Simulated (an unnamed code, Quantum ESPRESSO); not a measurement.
# Work-function anisotropy of Mo, part 3 of 7

Which face of Mo holds its electrons most tightly, and does packing explain the order?

Quantum ESPRESSO 7.5; plane-wave DFT, PBE, GBRV ultrasoft pseudopotentials; geometry and cross-check by the unnamed code with PAW datasets.

So far. Step 2 (Geometry from the unnamed code of (110)): The relaxation lowers the energy by 8 meV an atom. Held were the atoms numbered 3, 4 and 5; the forces quoted are those on the free ones.

### 6. Electrostatic potential of (110)

110.lda.pot.in

```
&inputpp
  prefix = '110.lda'
  outdir = './out'
  filplot = '110.lda.pot.dat'
  plot_num = 11
/
```

Command:

```
> OMP_NUM_THREADS=1 mpirun -n 4 pp.x -in 110.lda.pot.in > 110.lda.pot.out
```

Numbers from this step:

```
work function of the upper face                                       : 4.852 eV
slope of the potential above                                          : 6.91e-4 eV/Å
upper vacuum line continued to the top atoms, over the Fermi level    : 4.848 eV
work function of the lower face                                       : 4.852 eV
slope of the potential below                                          : -4.33e-4 eV/Å
lower vacuum line continued to the bottom atoms, over the Fermi level : 4.850 eV
```

On (110) the work function under LDA lies +0.27 eV from PBE's.

### 7. Relaxation with the unnamed code of (100)

Level of this step: plane-wave DFT, PBE, unnamed-code PAW (unnamed code).

System of this step: Mo(100), 5 layers. The cell holds 5 atoms: 5 Mo. Cell: a = 3.150 Å, b = 3.150 Å, c = 22.300 Å, α = 90.0°, β = 90.0°, γ = 90.0°. It derives from Mo. Vacuum lies along c.

input.yaml

```yaml
crystal:
  lattice:
    - [3.15, 0.0, 0.0]
    - [0.0, 3.15, 0.0]
    - [0.0, 0.0, 22.3]
  atoms:
    - { symbol: Mo, position: [0.0, 0.0, 0.3587443946] }
    - { symbol: Mo, position: [0.5, 0.5, 0.4293721973] }
    - { symbol: Mo, position: [0.0, 0.0, 0.5] }
    - { symbol: Mo, position: [0.5, 0.5, 0.5706278027] }
    - { symbol: Mo, position: [0.0, 0.0, 0.6412556054] }
kpoints:
  mp_grid: { grid: [10, 10, 1] }
hamiltonian:
  xc: pbe
scf:
  occupations: { method: fermi_dirac, width: 0.1 }
  convergence: { dr2_threshold: 1.0e-08 }
efield:
  axis: 3
  dipole_correction: true
  ramp_position: 0.97
  ramp_width: 0.04
relax:
  f_tol: 0.01
  constraints: [{ sites: [2] }]
output:
  write_potential: true
  write_density: true
  volumetric_format: npy
```

Command:

```
> dft run input.yaml --threads 4 --pin off --max-ram 8192MiB --backend cpu --events-out ev --progress --plain --runs-dir out
```

Numbers of over 12 decimals in the logs are rounded to 6 here.

The program printed:

```text
[...]
Crystal: 5 atoms, lattice volume = 221.272 Å³
Basis set: ecut = 420 eV, 4363 PW (Γ), exchange–correlation on 48×48×300 points (8 copies of the dense FFT grid, shifted against one another)
Bands: 42, of which v1, the nominal top of the filled ones, is band 35 counted from 1 (34 counted from 0)
Symmetry: 8 space group operations
k-points: 21 of 100
[...]
SCF iter   1: F=—  HF=-24775.896773 eV  |F-HF|=—  |Δ(HF+E_count)|=         —  Δρ=8.31e-3  dr2=5.80e-1  ethr=1.77e-3  p=-0.000 e·Å  D=-3.53e-4 V/Å  ΔV_dip=0.01 eV  dr2_dipole=2.12e-4  V_vac-E_F(+/−)=4.02/4.02 eV  ⟨swp⟩=8.4  Hψ=4131  notcnv=0
[...]
SCF iter  10: F=-24775.861120 eV  HF=-24775.861120 eV  |F-HF|=2.28e-9  |Δ(HF+E_count)|=   3.71e-9  Δρ=6.63e-7  dr2=3.03e-9  ethr=1.43e-11  p=0.000 e·Å  D=1.73e-6 V/Å  ΔV_dip=-0.00 eV  dr2_dipole=3.39e-12  V_vac-E_F(+/−)=3.97/3.97 eV  ⟨swp⟩=9.5  Hψ=5872  notcnv=0
SCF 1 converged in 10 iterations: F = -24775.861120 eV  dr2 = 3.03e-9
[...]
relax step   1: F+E_penalty+E_count = -24775.86112033 eV  Δ(F+E_penalty+E_count) = +0.000e0 eV  max|allowed force component| = 1.258e0 eV/Å  Δτ_max = 0.0000 Å  (10 SCF iters, accepted)
[...]
SCF iter   1: F=—  HF=-24776.044562 eV  |F-HF|=—  |Δ(HF+E_count)|=         —  Δρ=1.57e-2  dr2=5.66e-1  ethr=7.52e-4  p=0.000 e·Å  D=1.74e-6 V/Å  ΔV_dip=-0.00 eV  dr2_dipole=2.65e-10  V_vac-E_F(+/−)=4.03/4.03 eV  ⟨swp⟩=2.0  Hψ=3761  notcnv=0
[...]
eigensolver tolerance schedule calibrated: the retry pair's looser diagonalisation under-reported the residual by θ = 0.07 (0.12/decade); ethr = c·dr2/N_el runs at the constant in force after the calibration composes with the one it found (an armed cap, an earlier calibration), c = 7.6e-2
[...]
SCF iter   2: F=—  HF=-24776.015342 eV  |F-HF|=—  |Δ(HF+E_count)|=   2.92e-2  Δρ=8.04e-3  dr2=3.46e-1  ethr=6.11e-4  p=0.001 e·Å  D=8.79e-4 V/Å  ΔV_dip=-0.02 eV  dr2_dipole=2.47e-3  V_vac-E_F(+/−)=3.91/3.93 eV  ⟨swp⟩=2.9  Hψ=1613  notcnv=0
[...]
SCF iter  10: F=-24775.987879 eV  HF=-24775.987879 eV  |F-HF|=1.51e-9  |Δ(HF+E_count)|=   3.41e-9  Δρ=6.27e-7  dr2=2.87e-9  ethr=1.08e-11  p=0.000 e·Å  D=1.25e-6 V/Å  ΔV_dip=-0.00 eV  dr2_dipole=6.12e-12  V_vac-E_F(+/−)=3.94/3.94 eV  ⟨swp⟩=9.4  Hψ=5854  notcnv=0
SCF 2 converged in 10 iterations: F = -24775.987879 eV  dr2 = 2.87e-9
[...]
relax step   2: F+E_penalty+E_count = -24775.98787895 eV  Δ(F+E_penalty+E_count) = -1.268e-1 eV  max|allowed force component| = 1.058e0 eV/Å  Δτ_max = 0.1947 Å  (10 SCF iters, accepted)
SCF iter   1: F=—  HF=-24776.093936 eV  |F-HF|=—  |Δ(HF+E_count)|=         —  Δρ=5.94e-3  dr2=1.35e-1  ethr=8.62e-4  p=0.000 e·Å  D=1.24e-6 V/Å  ΔV_dip=-0.00 eV  dr2_dipole=9.90e-10  V_vac-E_F(+/−)=3.89/3.89 eV  ⟨swp⟩=4.8  Hψ=1998  notcnv=0
[...]
SCF iter   9: F=-24776.083819 eV  HF=-24776.083819 eV  |F-HF|=6.15e-10  |Δ(HF+E_count)|=   6.82e-9  Δρ=7.73e-7  dr2=2.07e-9  ethr=1.43e-11  p=0.000 e·Å  D=1.01e-6 V/Å  ΔV_dip=-0.00 eV  dr2_dipole=1.14e-15  V_vac-E_F(+/−)=3.92/3.92 eV  ⟨swp⟩=8.0  Hψ=6776  notcnv=0
SCF 3 converged in 9 iterations: F = -24776.083819 eV  dr2 = 2.07e-9
relax step   3: F+E_penalty+E_count = -24776.08381867 eV  Δ(F+E_penalty+E_count) = -9.594e-2 eV  max|allowed force component| = 7.973e-2 eV/Å  Δτ_max = 0.0490 Å  (9 SCF iters, accepted)
[...]
relax step   4: F+E_penalty+E_count = -24776.08367889 eV  Δ(F+E_penalty+E_count) = +1.398e-4 eV  max|allowed force component| = 8.675e-2 eV/Å  Δτ_max = 0.0280 Å  (9 SCF iters, rejected (line search))
SCF iter   1: F=—  HF=-24776.087307 eV  |F-HF|=—  |Δ(HF+E_count)|=         —  Δρ=2.06e-3  dr2=4.44e-2  ethr=6.17e-4  p=0.000 e·Å  D=1.45e-6 V/Å  ΔV_dip=-0.00 eV  dr2_dipole=1.56e-10  V_vac-E_F(+/−)=3.91/3.91 eV  ⟨swp⟩=2.2  Hψ=1356  notcnv=0
[...]
SCF iter   8: F=-24776.085538 eV  HF=-24776.085538 eV  |F-HF|=8.08e-10  |Δ(HF+E_count)|=   4.46e-8  Δρ=1.22e-6  dr2=6.51e-9  ethr=1.43e-11  p=0.000 e·Å  D=1.36e-6 V/Å  ΔV_dip=-0.00 eV  dr2_dipole=2.23e-12  V_vac-E_F(+/−)=3.92/3.92 eV  ⟨swp⟩=8.2  Hψ=6879  notcnv=0
SCF 5 converged in 8 iterations: F = -24776.085538 eV  dr2 = 6.51e-9
relax step   5: F+E_penalty+E_count = -24776.08553792 eV  Δ(F+E_penalty+E_count) = -1.719e-3 eV  max|allowed force component| = 3.536e-3 eV/Å  Δτ_max = 0.0136 Å  (8 SCF iters, accepted)
NSCF: frozen V_eff on 21 k-points
[...]
SCF converged after 8 iterations
Free energy (F): -24776.085538 eV
[...]
Internal energy: -24775.858093 eV  (E = F + TS)
E sigma→0 (E₀):  -24775.971816 eV
Entropy (-TS):   -0.227444 eV (-45.489 meV/atom)
Fermi energy:    4.981401 eV
Dipole field:    D = -0.000001 V/Å  (p = -0.000001 e·Å, saw-weighted, corrected)
Work function:   Φ+ = 3.9162 eV   Φ− = 3.9162 eV
[...]
--- Forces (eV/Å), atoms counted from 1 ---
  atom   1  Mo     0.00000000     0.00000000    -0.00353631
  atom   2  Mo     0.00000000     0.00000000    -0.00087423
  atom   3  Mo    -0.00000000     0.00000000     0.00000098
  atom   4  Mo    -0.00000000     0.00000000     0.00087764
  atom   5  Mo     0.00000000     0.00000000     0.00353366
  max |Σ_I F_I| component: 1.75e-6 eV/Å
--- Band table (eV; the first three rows and the last of 21) ---
  k-point 0: bands = [... 31 lower, 4.1901, 4.1901, 4.4543, 4.8541, 4.8541, 4.9250, 4.9328, 5.0214, ... 3 higher]
  k-point 1: bands = [... 31 lower, 4.1009, 4.3271, 4.3911, 4.4301, 4.9311, 5.1881, 5.2188, 5.5904, ... 3 higher]
  k-point 2: bands = [... 31 lower, 3.6544, 4.1259, 4.1523, 4.3286, 5.4387, 5.4850, 5.5435, 5.6573, ... 3 higher]
  k-point 20: bands = [... 31 lower, 4.2478, 4.2478, 6.3406, 6.4865, 6.7497, 6.7497, 6.9382, 7.1646, ... 3 higher]
--- Relaxed structure (5 steps of the walk, 4 accepted, 0 SCFs on fresh bases) ---
  F+E_penalty+E_count = -24776.08553792 eV   max|allowed force component| = 3.536e-3 eV/Å
  atoms:
    - { symbol: Mo, position: [0, 0.0, 0.364667] }
    - { symbol: Mo, position: [0.5, 0.5, 0.427702] }
    - { symbol: Mo, position: [0.0, 0.0, 0.5] }
    - { symbol: Mo, position: [0.5, 0.5, 0.572298] }
    - { symbol: Mo, position: [0, 0.0, 0.635333] }
```

Elapsed: 19 s, on 4 threads; peak memory 0.58 GiB.

The steps of the relaxation:

| step | energy less that of the first step (eV) | largest force component (eV/Å) |
| --- | --- | --- |
| 1 | 0.0000 | 1.2580 |
| 2 | -0.1268 | 1.0584 |
| 3 | -0.2227 | 0.0797 |
| 4 | -0.2226 | 0.0868 |
| 5 | -0.2244 | 0.0035 |

Relaxation step 4 was tried and not accepted.

The atoms that moved most (Å):

| atom | dx | dy | dz | length |
| --- | --- | --- | --- | --- |
| Mo1 | 0.000 | 0.000 | 0.132 | 0.132 |
| Mo5 | 0.000 | 0.000 | -0.132 | 0.132 |
| Mo2 | 0.000 | 0.000 | -0.037 | 0.037 |
| Mo4 | 0.000 | 0.000 | 0.037 | 0.037 |

The relaxation lowers the energy by 45 meV an atom. Held were the atoms numbered 3; the forces quoted are those on the free ones.

Read from the output:

| Property | Result |
| --- | --- |
| free energy | -24776.0855 eV |
| energy at zero smearing | -24775.9718 eV |
| smearing term TS | 0.2274 eV |
| Fermi energy | 4.981 eV |
| symmetry operations | 8 |
| work function of the upper face | 3.916 eV |
| work function of the lower face | 3.916 eV |
| dipole along the normal | -6.67e-7 e·Å |

[end of part 3 of 7]

[Logs are printed without paths, hosts, clocks, repeated set-up lines and the standing remarks that a program may print on its own settings, such as how far it seeks lower states.]

[Hosts, paths, dates, database ids (printed as entryN), source tags and the programs' standing remarks are cut or masked in the printed files.]

[Maps of the electrostatic potential energy from the unnamed code leave out the sawtooth potential of an applied field or a dipole correction, so their vacuum need not be flat; planar profiles and work functions include it.]
